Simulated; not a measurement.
**Localised basis functions on SnO2(001) slab (96 atoms)**

Aim: test how closely localised support functions follow the reference on SnO2(001) slab (96 atoms), and at what cost. A setting counts as converged where the r.m.s. difference of forces stays under 1 % of the r.m.s. force.

Calculated with an electronic-structure code; Kohn-Sham DFT, PBE, PAW (set soft_2), plane waves.

### Step 1. The starting structure

The cell holds 96 atoms: 32 Sn and 64 O. Cell: a = 9.474 Å, b = 9.474 Å, c = 23.151 Å, α = 90.0°, β = 90.0°, γ = 90.0°. It derives from SnO2 (rutile). Rutile SnO2 (cell 4.737, 4.737, 3.186, 90, 90, 90), (001) slab of 4 repeat layers, 2 x 2 surface cells, 12 Å of vacuum; atoms within 3.5 Å of the bottom held; not relaxed, displaced by a Gaussian of 0.02 Å. Vacuum lies along c.

What the set-up can't give: Beside vacuum, support functions can miss their usual error bounds without a warning. Only the Γ point is sampled, in a cell whose shortest periodic width is 9 Å.

### Step 2. Plane-wave single point

The first run uses the default basis; a harder plane-wave run follows as the reference for the support functions.

The input, input.yaml:

```yaml
crystal:
  lattice:
    - [9.474, 0.0, 0.0]
    - [0.0, 9.474, 0.0]
    - [0.0, 0.0, 23.151]
  atoms:
    - { symbol: Sn, position: [0.99797, 0.00175, 0.25974] }
    - { symbol: Sn, position: [0.25095, 0.25062, 0.32914] }
    - { symbol: O, position: [0.15302, 0.15437, 0.25937] }
    - { symbol: O, position: [0.34694, 0.34778, 0.25783] }
    - { symbol: O, position: [0.09581, 0.40234, 0.32783] }
    - { symbol: O, position: [0.40421, 0.09807, 0.32849] }
    - { symbol: Sn, position: [0.00322, 0.99862, 0.39673] }
    - { symbol: Sn, position: [0.24714, 0.25285, 0.46668] }
    - { symbol: O, position: [0.15544, 0.15477, 0.39733] }
    - { symbol: O, position: [0.34535, 0.34763, 0.39726] }
    - { symbol: O, position: [0.09452, 0.40228, 0.46488] }
    - { symbol: O, position: [0.40407, 0.09926, 0.46558] }
    - { symbol: Sn, position: [0.99942, 0.00109, 0.5343] }
    - { symbol: Sn, position: [0.25142, 0.25272, 0.60239] }
    - { symbol: O, position: [0.15398, 0.15091, 0.5344] }
    - { symbol: O, position: [0.34552, 0.34875, 0.53544] }
    - { symbol: O, position: [0.09519, 0.40024, 0.60173] }
    - { symbol: O, position: [0.40325, 0.09624, 0.60306] }
    - { symbol: Sn, position: [0.99765, 0.00018, 0.66997] }
    - { symbol: Sn, position: [0.25041, 0.2456, 0.74159] }
    - { symbol: O, position: [0.15722, 0.15042, 0.67266] }
    - { symbol: O, position: [0.3496, 0.34714, 0.67018] }
    - { symbol: O, position: [0.0965, 0.40208, 0.74018] }
    - { symbol: O, position: [0.40369, 0.09718, 0.74056] }
    - { symbol: Sn, position: [0.99934, 0.50206, 0.25886] }
    - { symbol: Sn, position: [0.25166, 0.7462, 0.32515] }
    - { symbol: O, position: [0.15217, 0.65285, 0.25978] }
    - { symbol: O, position: [0.34247, 0.85081, 0.25914] }
    - { symbol: O, position: [0.09126, 0.90375, 0.32742] }
    - { symbol: O, position: [0.40227, 0.59606, 0.32793] }
    - { symbol: Sn, position: [3.0e-05, 0.50065, 0.39739] }
    - { symbol: Sn, position: [0.24809, 0.74978, 0.466] }
    - { symbol: O, position: [0.15036, 0.65199, 0.39668] }
    - { symbol: O, position: [0.34385, 0.85077, 0.39664] }
    - { symbol: O, position: [0.09825, 0.90236, 0.46564] }
    - { symbol: O, position: [0.40446, 0.59643, 0.46498] }
    - { symbol: Sn, position: [0.99768, 0.49801, 0.53523] }
    - { symbol: Sn, position: [0.25226, 0.75111, 0.60328] }
    - { symbol: O, position: [0.15643, 0.65339, 0.53464] }
    - { symbol: O, position: [0.34611, 0.84619, 0.53611] }
    - { symbol: O, position: [0.09593, 0.90574, 0.60348] }
    - { symbol: O, position: [0.40503, 0.59831, 0.60239] }
    - { symbol: Sn, position: [0.99895, 0.5032, 0.67033] }
    - { symbol: Sn, position: [0.24979, 0.75306, 0.74071] }
    - { symbol: O, position: [0.15622, 0.65294, 0.67335] }
    - { symbol: O, position: [0.3513, 0.84541, 0.6728] }
    - { symbol: O, position: [0.09728, 0.90442, 0.74163] }
    - { symbol: O, position: [0.40308, 0.59549, 0.74119] }
    - { symbol: Sn, position: [0.50049, 0.99665, 0.25872] }
    - { symbol: Sn, position: [0.74927, 0.25337, 0.32907] }
    - { symbol: O, position: [0.65482, 0.15656, 0.25976] }
    - { symbol: O, position: [0.84679, 0.34351, 0.25942] }
    - { symbol: O, position: [0.59704, 0.40367, 0.32918] }
    - { symbol: O, position: [0.9045, 0.09743, 0.32686] }
    - { symbol: Sn, position: [0.49532, 0.99792, 0.3957] }
    - { symbol: Sn, position: [0.75047, 0.25103, 0.46611] }
    - { symbol: O, position: [0.65264, 0.15513, 0.39539] }
    - { symbol: O, position: [0.84662, 0.34998, 0.39836] }
    - { symbol: O, position: [0.59602, 0.40709, 0.46501] }
    - { symbol: O, position: [0.90057, 0.09515, 0.46451] }
    - { symbol: Sn, position: [0.49802, 0.00062, 0.53581] }
    - { symbol: Sn, position: [0.74726, 0.25132, 0.60254] }
    - { symbol: O, position: [0.65315, 0.15455, 0.53675] }
    - { symbol: O, position: [0.84445, 0.34593, 0.53424] }
    - { symbol: O, position: [0.59125, 0.4041, 0.60237] }
    - { symbol: O, position: [0.90165, 0.0941, 0.60368] }
    - { symbol: Sn, position: [0.50267, 0.99874, 0.67185] }
    - { symbol: Sn, position: [0.75009, 0.25317, 0.74016] }
    - { symbol: O, position: [0.65257, 0.15314, 0.67258] }
    - { symbol: O, position: [0.84726, 0.34668, 0.6719] }
    - { symbol: O, position: [0.59824, 0.40347, 0.74126] }
    - { symbol: O, position: [0.90499, 0.09965, 0.74082] }
    - { symbol: Sn, position: [0.50402, 0.5034, 0.25951] }
    - { symbol: Sn, position: [0.74983, 0.74945, 0.32695] }
    - { symbol: O, position: [0.65322, 0.65221, 0.25823] }
    - { symbol: O, position: [0.84509, 0.84781, 0.26004] }
    - { symbol: O, position: [0.59815, 0.9047, 0.32722] }
    - { symbol: O, position: [0.90116, 0.59385, 0.32778] }
    [... 12 atom lines left out ...]
    - { symbol: Sn, position: [0.50026, 0.50323, 0.67087] }
    - { symbol: Sn, position: [0.75669, 0.75157, 0.74085] }
    - { symbol: O, position: [0.65786, 0.6511, 0.67215] }
    - { symbol: O, position: [0.84618, 0.85072, 0.67235] }
    - { symbol: O, position: [0.59498, 0.9016, 0.74221] }
    - { symbol: O, position: [0.90277, 0.59528, 0.74137] }
kpoints:
  mp_grid: { grid: [1, 1, 1] }
hamiltonian:
  xc: pbe
scf:
  occupations: { method: gaussian, width: 0.025 }
output:
  forces: true
  populations: intrinsic
  dos:
    method: { smearing: { sigma: 0.1 } }
    de: 0.1
    projected: { site_lists: { O: [O], Sn: [Sn] } }
  eigenvalues: true
  write_density: true
  write_potential: true
  volumetric_format: npy
```

On the command line:

```bash
$ dft run input.yaml --threads 4 --pin off --max-ram 15872MiB --backend cpu --events-out ev --progress --plain --runs-dir out
```

Numbers of over 12 decimals in the logs are rounded to 6 here.

The program printed:

```text
Engine: dft, aarch64-unknown-linux-gnu
Pseudopotentials: kind: paw
Pseudopotential: Sn, paw, valence charge 14, recommended cutoff 420 eV (normal), Sn.paw
Pseudopotential: O, paw, valence charge 6, recommended cutoff 420 eV (normal), O.paw
[... 5 lines on functional and potentials left out ...]
Crystal: 96 atoms, lattice volume = 2077.957 Å³
Basis set: ecut = 420 eV, 40605 PW (Γ), exchange–correlation on 128×128×320 points (8 copies of the dense FFT grid, shifted against one another)
Bands: 512, of which v1, the nominal top of the filled ones, is band 416 counted from 1 (415 counted from 0)
Symmetry: 1 space group operations
Space group: P1 (ITA 1), of the structure as read, at distance tolerance 1.3e-4 Å
k-points: 1
[... 5 lines on functional and potentials left out ...]
Initial density: superposition of atomic densities (neutral atoms: chi_scale 0, normalization atom), corrected by the library's trained network
Initial wavefunctions: pseudopotential atomic-orbital guess
Functional: x = pbe(κ = 0.804, μ = 0.219515), c = pbe(β = 0.066725)
SCF iter   1: F=—  HF=-229059.099476 eV  |F-HF|=—  |Δ(HF+E_count)|=         —  Δρ=5.17e-3  dr2=2.15e0  ethr=1.77e-3  ⟨swp⟩=7.0  Hψ=2313  notcnv=0  defer=57
preconditioner: auto → LDOS  [insulator: Δε(μ)=0.046 eV  Ē_g=18.368 eV  σ=0.025 eV  W_gap=0.81  n_scr=444 (ndim 8)  ℏωp=23.5 eV  f_vac=0.407  D(μ)=45.03/eV (n_scr^D=254)  ε∞_Penn≈2.6  β→1.0]
SCF iter   2: F=—  HF=-229058.807415 eV  |F-HF|=—  |Δ(HF+E_count)|=   2.92e-1  Δρ=7.13e-3  dr2=1.72e0  ethr=2.58e-4  ⟨swp⟩=2.0  Hψ=600  notcnv=0  defer=87
SCF iter   3: F=—  HF=-229058.727657 eV  |F-HF|=—  |Δ(HF+E_count)|=   7.98e-2  Δρ=3.40e-3  dr2=5.58e-1  ethr=2.06e-4  ⟨swp⟩=2.0  Hψ=433  notcnv=0  defer=87
SCF iter   4: F=—  HF=-229058.751999 eV  |F-HF|=—  |Δ(HF+E_count)|=   2.43e-2  Δρ=4.82e-3  dr2=1.57e0  ethr=6.71e-5  ⟨swp⟩=2.0  Hψ=556  notcnv=0  defer=87  recentre
SCF iter   5: F=—  HF=-229058.707549 eV  |F-HF|=—  |Δ(HF+E_count)|=   4.45e-2  Δρ=1.31e-3  dr2=4.64e-2  ethr=6.71e-5  ⟨swp⟩=2.0  Hψ=433  notcnv=0  defer=87
SCF iter   6: F=—  HF=-229058.709325 eV  |F-HF|=—  |Δ(HF+E_count)|=   1.78e-3  Δρ=8.19e-4  dr2=3.15e-2  ethr=5.57e-6  ⟨swp⟩=2.0  Hψ=592  notcnv=0  defer=87
SCF iter   7: F=—  HF=-229058.708445 eV  |F-HF|=—  |Δ(HF+E_count)|=   8.80e-4  Δρ=6.93e-4  dr2=1.60e-2  ethr=3.78e-6  ⟨swp⟩=1.0  Hψ=425  notcnv=0  defer=87
SCF iter   8: F=—  HF=-229058.708414 eV  |F-HF|=—  |Δ(HF+E_count)|=   3.15e-5  Δρ=5.98e-4  dr2=1.82e-2  ethr=1.93e-6  ⟨swp⟩=2.0  Hψ=432  notcnv=0  defer=87
SCF iter   9: F=—  HF=-229058.707980 eV  |F-HF|=—  |Δ(HF+E_count)|=   4.34e-4  Δρ=3.53e-4  dr2=4.22e-3  ethr=1.93e-6  ⟨swp⟩=1.0  Hψ=425  notcnv=0  defer=87
SCF iter  10: F=—  HF=-229058.707980 eV  |F-HF|=—  |Δ(HF+E_count)|=   1.39e-7  Δρ=2.68e-4  dr2=2.40e-3  ethr=5.07e-7  ⟨swp⟩=1.0  Hψ=425  notcnv=0  defer=87
[...]
SCF iter  15: F=—  HF=-229058.710469 eV  |F-HF|=—  |Δ(HF+E_count)|=   2.51e-3  Δρ=3.61e-5  dr2=3.97e-5  ethr=1.05e-8  ⟨swp⟩=2.0  Hψ=426  notcnv=0  defer=87
SCF iter  16: F=—  HF=-229058.710473 eV  |F-HF|=—  |Δ(HF+E_count)|=   4.20e-6  Δρ=2.85e-5  dr2=2.20e-5  ethr=4.77e-9  ⟨swp⟩=1.0  Hψ=425  notcnv=0  defer=87
SCF iter  17: F=—  HF=-229058.710475 eV  |F-HF|=—  |Δ(HF+E_count)|=   1.60e-6  Δρ=2.00e-5  dr2=1.41e-5  ethr=2.64e-9  ⟨swp⟩=1.0  Hψ=425  notcnv=0  defer=87
SCF iter  18: F=—  HF=-229058.710477 eV  |F-HF|=—  |Δ(HF+E_count)|=   2.65e-6  Δρ=1.39e-5  dr2=6.71e-6  ethr=1.70e-9  ⟨swp⟩=2.0  Hψ=426  notcnv=0  defer=87
SCF iter  19: F=—  HF=-229058.710478 eV  |F-HF|=—  |Δ(HF+E_count)|=   9.96e-7  Δρ=1.06e-5  dr2=3.92e-6  ethr=8.07e-10  ⟨swp⟩=1.0  Hψ=425  notcnv=0  defer=87
SCF iter  20: F=—  HF=-229058.710480 eV  |F-HF|=—  |Δ(HF+E_count)|=   1.24e-6  Δρ=7.93e-6  dr2=1.90e-6  ethr=4.72e-10  ⟨swp⟩=2.0  Hψ=429  notcnv=0  defer=87
SCF iter  21: F=—  HF=-229058.710480 eV  |F-HF|=—  |Δ(HF+E_count)|=   4.68e-7  Δρ=5.93e-6  dr2=9.56e-7  ethr=2.29e-10  ⟨swp⟩=2.0  Hψ=429  notcnv=0  defer=87
SCF iter  22: F=—  HF=-229058.710480 eV  |F-HF|=—  |Δ(HF+E_count)|=   1.68e-7  Δρ=4.35e-6  dr2=5.83e-7  ethr=1.15e-10  ⟨swp⟩=2.0  Hψ=428  notcnv=0  defer=87
SCF iter  23: F=—  HF=-229058.710481 eV  |F-HF|=—  |Δ(HF+E_count)|=   2.92e-7  Δρ=2.69e-6  dr2=2.81e-7  ethr=7.00e-11  ⟨swp⟩=2.0  Hψ=429  notcnv=0  defer=87
SCF iter  24: F=-229058.710481 eV  HF=-229058.710481 eV  |F-HF|=2.67e-8  |Δ(HF+E_count)|=   1.11e-7  Δρ=1.50e-6  dr2=8.69e-8  ethr=1.20e-11  ⟨swp⟩=21.0  Hψ=4525  notcnv=0
SCF 1 converged in 24 iterations: F = -229058.710481 eV  dr2 = 8.69e-8
  greatest PAW one-centre occupation: 0.996 electrons in one spin orbital (limit 2), on the Sn atom at site 84 (counted from 0), in its partial waves of l = 2
WARN: The output density's exchange-correlation potential varies sharply where the density is thin. Do not read a vacuum level from v_tot or v_xc, or from such a field of the output density. On a cell that repeats whose density bears no net charge and no dipole along the vacuum's axis use v_es (v_loc + v_h of the components); [...]
SCF converged after 24 iterations
Free energy (F): -229058.710481 eV
Harris-Foulkes:  -229058.710481 eV  (|F-HF|=2.67e-8)
Internal energy: -229058.670555 eV  (E = F + TS)
E sigma→0 (E₀):  -229058.690518 eV
Entropy (-TS):   -0.039926 eV (-0.416 meV/atom)
Fermi energy:    2.641476 eV
--- Per-component energies (eV) ---
  E_band       = -7489.456668
  E_kinetic    = 17276.404529
  E_local      = -595277.437429  (includes V_loc(G=0)·N_el)
  E_nonlocal   = 2146.373334
  E_hartree    = 295775.621307
  E_xc         = -16863.053791
  E_vxc        = -8997.152679  (∫ρ·V_xc dr)
  E_paw        = -142829.167465  (= ΣΔE_a)
  E_vpaw       = -14189.065510  (= ΣTr[D̂ρ^β])
  E_aug_tail   = 0.157724  (compensation charges beyond the density's cutoff)
  E_ewald      = 210712.431235
  E_smearing   = -0.039926  (= −TS)
  E_closure    = 0.000000  (closes the sum)
  Σ components = -229058.710481   (vs F -229058.710481, Δ=0.00e0)
--- Forces (eV/Å), atoms counted from 1 ---
  atom   1  Sn     0.08665228     0.03484848     1.42461873
  atom   2  Sn    -0.01257702     0.16297466    -1.75371811
  atom   3  O     -0.97934486    -1.07328966    -1.39486035
  atom   4  O      1.18846299     1.21846697    -1.22498199
  atom   5  O      0.18054871    -0.12950065     0.00166191
  atom   6  O     -0.24581237     0.24682785    -0.55939616
  atom   7  Sn    -0.71475448     0.01251956    -0.29413438
  atom   8  Sn     0.63142614    -0.38142774    -0.56639111
  atom   9  O     -0.53380004    -0.54334392     0.31032621
  atom  10  O      0.28979313     0.36366239     0.34623372
  atom  11  O      0.09730140    -0.05213315     0.67401898
  atom  12  O     -0.04280947     0.02654420     0.20667298
  atom  13  Sn    -0.05042518    -0.06656838    -0.16112521
  atom  14  Sn    -0.06763286    -0.81521528     1.17070448
[...]
atom  95  O      1.30392740    -1.26123787     1.41024062
  atom  96  O     -0.78695466     0.94115172     1.33339674
  max |Σ_I F_I| component: 5.29e-5 eV/Å
--- Band table (eV) ---
  k-point 0: bands = ["-18.5246", "-18.5104", "-18.5037", "-18.4947", [... 496 levels ...], "11.5596", "11.7879", "11.8010", "11.8269", "11.8362", "11.8685", "11.8728", "11.9022", "11.9167", "12.0265", "12.1910", "12.1963"]
--- intrinsic populations: 96 sites ---
  site symbol       q [e]
     0     Sn     12.3928
     1     Sn     12.2694
     2      O      6.7928
[...]
95      O      6.8065
  spilling = 0.000000 (of n_electrons = 832.000000)
```

Run time: 71 s. Hardware: 4 threads of Arm Neoverse V1, shared host; peak memory 2.9 GiB.

The program notes that the exchange-correlation potential is rough where the density is thin.

Read from the output:

```yaml
free_energy: -229058.7105 eV
free_energy_per_atom: -2386.0282 eV/atom
scf_cycles: 24
r_m_s_force_component: 0.783 eV/Å
longest_force: 2.699 eV/Å
fermi_energy: 2.641 eV
levels_partly_filled_by_over_2_per_cent: 4
potential_in_mid_vacuum_over_the_fermi_level: 5.703 eV
potential_4p5_a_over_the_upper_face: 5.7 eV
potential_4p5_a_under_the_lower_face: 5.705 eV
```

The r.m.s. force component of 0.78 eV/Å sets the scale for the differences below.

### Step 3. Plane waves at 750 eV (750 eV)

A harder cutoff gives the support functions a reference with less basis error.

input.yaml, the sections that differ from step 2:

```yaml
output:
  forces: true
  eigenvalues: true
basis:
  ecutwfc: "750 eV"
# crystal, kpoints, hamiltonian, scf: as in step 2
```

The program printed:

```text
[...]
Crystal: 96 atoms, lattice volume = 2077.957 Å³
Basis set: ecut = 750 eV, 96827 PW (Γ), exchange–correlation on 180×180×432 points (8 copies of the dense FFT grid, shifted against one another)
Bands: 512, of which v1, the nominal top of the filled ones, is band 416 counted from 1 (415 counted from 0)
Symmetry: 1 space group operations
[...]
k-points: 1
[...]
SCF iter   1: F=—  HF=-229059.719951 eV  |F-HF|=—  |Δ(HF+E_count)|=         —  Δρ=5.28e-3  dr2=2.17e0  ethr=1.77e-3  ⟨swp⟩=6.0  Hψ=1944  notcnv=0  defer=61
[...]
SCF iter   4: F=—  HF=-229059.358072 eV  |F-HF|=—  |Δ(HF+E_count)|=   2.62e-3  Δρ=5.05e-3  dr2=1.57e0  ethr=6.86e-5  ⟨swp⟩=2.0  Hψ=628  notcnv=0  defer=57  recentre
automatic band count: iteration 4 solves 482 bands in place of 512: the levels show a gap, and the empty bands left out lie too high to hold charge; the band table lists the bands solved (type scf.n_extra_bands for more)
SCF iter   5: F=—  HF=-229059.308488 eV  |F-HF|=—  |Δ(HF+E_count)|=   4.96e-2  Δρ=1.23e-3  dr2=4.18e-2  ethr=6.86e-5  ⟨swp⟩=2.0  Hψ=433  notcnv=0  defer=57
[...]
SCF iter   8: F=—  HF=-229059.305556 eV  |F-HF|=—  |Δ(HF+E_count)|=   1.32e-3  Δρ=5.67e-4  dr2=9.07e-3  ethr=2.72e-6  ⟨swp⟩=2.0  Hψ=428  notcnv=0  defer=87
[...]
SCF iter  24: F=—  HF=-229059.305937 eV  |F-HF|=—  |Δ(HF+E_count)|=  1.75e-10  Δρ=1.57e-6  dr2=1.03e-7  ethr=2.74e-11  ⟨swp⟩=2.0  Hψ=647  notcnv=0  defer=87
SCF iter  25: F=-229059.305937 eV  HF=-229059.305937 eV  |F-HF|=6.80e-8  |Δ(HF+E_count)|=  1.16e-10  Δρ=1.26e-6  dr2=6.91e-8  ethr=1.20e-11  ⟨swp⟩=18.0  Hψ=3230  notcnv=0
SCF 1 converged in 25 iterations: F = -229059.305937 eV  dr2 = 6.91e-8
[...]
SCF converged after 25 iterations
Free energy (F): -229059.305937 eV
[...]
Internal energy: -229059.266119 eV  (E = F + TS)
E sigma→0 (E₀):  -229059.286028 eV
Entropy (-TS):   -0.039818 eV (-0.415 meV/atom)
Fermi energy:    2.642097 eV
[...]
Σ components = -229059.305937   (vs F -229059.305937, Δ=0.00e0)
--- Forces (eV/Å), atoms counted from 1 ---
  atom   1  Sn     0.08612228     0.03557250     1.43062733
  atom   2  Sn    -0.01244705     0.16316978    -1.75235249
  atom   3  O     -0.98048148    -1.07462030    -1.39479572
  atom   4  O      1.18912271     1.21954032    -1.22511882
[...]
atom  96  O     -0.78878175     0.94275577     1.33324748
  max |Σ_I F_I| component: 5.29e-5 eV/Å
--- Band table (eV) ---
[...]
```

Run time: 2.4 min. Hardware: 4 threads; peak memory 6.2 GiB; 9.2 min of CPU time.

Forces differ from the reference by 1.2 meV/Å r.m.s., 0.15 % of their size, well within a tolerance of 1 %; the energy by -6.2 meV/atom. It took 2.4 min and 25 cycles; the reference's time can't be set against it, since the two runs asked for unlike analyses.

### Step 4. Support functions medium

The cell is solved in localised support functions. Besides, the program derives a nominal cutoff of 464 eV for this run, against the reference's 750.

This step: Kohn-Sham DFT, PBE, PAW (set soft_2), localised support functions (medium).

input.yaml, the sections that differ from step 3:

```yaml
scf:
  occupations: { method: gaussian, width: 0.025 }
  eigensolver: { kind: { support_functions: { accuracy: medium } } }
  mixing: { beta: 0.2 }
  max_iter: 150
# crystal, kpoints, hamiltonian, output: as in step 3
# basis: removed
```

The program printed:

```text
Warning: scf.eigensolver.kind.support_functions: disabling space-group detection — the functions' gradient is summed over unrotated k-points, so no spatial operation reduces the k-mesh or symmetrises the density; time reversal is kept, so that k and −k are solved as one point where they differ and the mesh holds both, and exact exchange and, on two spinor components, a DFT+U term hold to it where the run has them: [...]
Warning: basis.ecutwfc = 464 eV, auto-derived: no grid that the accuracy of the support functions lays serves the files at the lower one that their records recommend; a deck with other species or settings can derive another value
settings of this run that can trade accuracy for cost: scf.eigensolver.kind.support_functions [...]
[...]
Crystal: 96 atoms, lattice volume = 2077.957 Å³
Basis set: ecut = 464 eV, 47181 PW (Γ), exchange–correlation on 144×144×360 points (8 copies of the dense FFT grid, shifted against one another)
Bands: 500, of which v1, the nominal top of the filled ones, is band 416 counted from 1 (415 counted from 0)
Symmetry: 1 space group operations
k-points: 1
[...]
SCF iter   1: F=—  HF=-229039.857015 eV  |F-HF|=—  |Δ(HF+E_count)|=         —  Δρ=1.32e-1  dr2=3.51e2  ethr=1.00e-1
[...]
SCF iter  32: F=—  HF=-229059.375801 eV  |F-HF|=—  |Δ(HF+E_count)|=   8.91e-7  Δρ=1.02e-5  dr2=7.88e-6  ethr=3.33e-10  κ⁻¹=6.6e-5(r=7)
SCF iter  33: F=-229059.375801 eV  HF=-229059.375801 eV  |F-HF|=2.24e-7  |Δ(HF+E_count)|=   1.88e-7  Δρ=4.60e-6  dr2=5.00e-7  ethr=3.33e-10
SCF 1 converged in 33 iterations: F = -229059.387090 eV  dr2 = 5.00e-7
[...]
SCF converged after 33 iterations
Stability not checked: this state was not tested for a lower state beside it, because the mixer in use, unlike msr1, does not test its closes by its own steps (another_mixer; see scf.mixing.algorithm and scf.lower_state_search)
Free energy (F): -229059.387090 eV
[...]
Internal energy: -229059.347280 eV  (E = F + TS)
E sigma→0 (E₀):  -229059.367185 eV
Entropy (-TS):   -0.039810 eV (-0.415 meV/atom)
Fermi energy:    2.642159 eV
[...]
Σ components = -229059.387090   (vs F -229059.387090, Δ=0.00e0)
--- Forces (eV/Å), atoms counted from 1 ---
  atom   1  Sn     0.08611301     0.03564097     1.43240824
  atom   2  Sn    -0.01258885     0.16302542    -1.75260922
  atom   3  O     -0.98076102    -1.07490843    -1.39448132
  atom   4  O      1.18953806     1.21992005    -1.22457465
[...]
atom  96  O     -0.78913765     0.94313111     1.33292865
  max |Σ_I F_I| component: 7.15e-4 eV/Å
--- Band table (eV) ---
[...]
```

Elapsed: 6.2 min, on 4 threads; peak memory 5.1 GiB.

The program notes that the band table was not solved further than the SCF left it and it switched symmetry off.

Keys that differ from the reference: basis.ecutwfc removed, support_functions.accuracy = "medium", scf.max_iter = 150 and scf.mixing.beta = 0.2.

Forces differ from the reference by 0.34 meV/Å r.m.s., 0.043 % of their size, well within a tolerance of 1 %; the energy by -0.85 meV/atom. It took 2.6 times the reference's time (shared host, so rough). The two runs also began from different starting densities, which bears on cycles and time.

[end of part 1 of 4]

[Logs are printed without paths, hosts, clocks, repeated set-up lines and the standing remarks that a program may print on its own settings, such as how far it seeks lower states.]

[Hosts, paths, dates, database ids (printed as entryN), source tags and the programs' standing remarks are cut or masked in the printed files.]
